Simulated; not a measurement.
Computed results, one entry a study.

```cif
data_zrses
_symmetry_space_group_name_H-M 'P 1'
_symmetry_Int_Tables_number 1
_cell_length_a 3.7421
_cell_length_b 3.7421
_cell_length_c 20.9966
_cell_angle_alpha 90.000
_cell_angle_beta 90.000
_cell_angle_gamma 120.000
_cell_volume 254.63
loop_
_atom_site_label
_atom_site_type_symbol
_atom_site_fract_x
_atom_site_fract_y
_atom_site_fract_z
_atom_site_occupancy
Se1 Se 0.66667 0.33333 0.42864 1
Zr2 Zr 0.00000 0.00000 0.50555 1
S3 S 0.33333 0.66667 0.57136 1
_calc_subject '1T-ZrSSe monolayer in a perpendicular field'
_calc_method 'plane-wave DFT, r2SCAN-D4, built-in PAW (set soft_1); PAW set soft_1 (and 11 further levels or steps)'
_calc_program 'unnamed code'
_calc_settings_of_one_run 'cutoff 500 eV, 12×12×1 k-mesh, smearing width 0.02585 eV, 1 layers, stack 1T-ZrSSe monolayer, PAW set soft 1'
_calc_cost '19 runs, 5.6 min in all on 4 threads of Arm Neoverse V1, shared host (the runs of this entry)'
_calc_notes 'The program’s warnings: xc potential rough in thin density. Across the functionals the thickness runs from 4.86 to 4.94 Å; those runs use a coarser k-mesh, so they are to be compared with each other. Semilocal functionals give gaps that are too small, and excitons are not included. Spin-orbit coupling is left out.'
_calc_gap_without_field '1.10 eV'
_calc_ionisation_energy_upper_face '6.19 eV'
_calc_electron_affinity_upper_face '5.08 eV'
_calc_step_between_the_vacuum_levels '-0.0790 eV'
_calc_equivalent_conductor_thickness_atoms_held '4.87 Å'
_calc_equivalent_conductor_thickness_atoms_relaxed '5.01 Å'
_calc_equivalent_conductor_thickness_lda '4.94 Å'
_calc_equivalent_conductor_thickness_pbe '4.93 Å'
_calc_equivalent_conductor_thickness_r2scan '4.87 Å'
_calc_equivalent_conductor_thickness_hse06 '4.86 Å'
```

[Logs are printed without paths, hosts, clocks, repeated set-up lines and the standing remarks that a program may print on its own settings, such as how far it seeks lower states.]

[Hosts, paths, dates, database ids (printed as entryN), source tags and the programs' standing remarks are cut or masked in the printed files.]

[Maps of the electrostatic potential energy from the program leave out the sawtooth potential of an applied field or a dipole correction, so their vacuum need not be flat; planar profiles and work functions include it.]
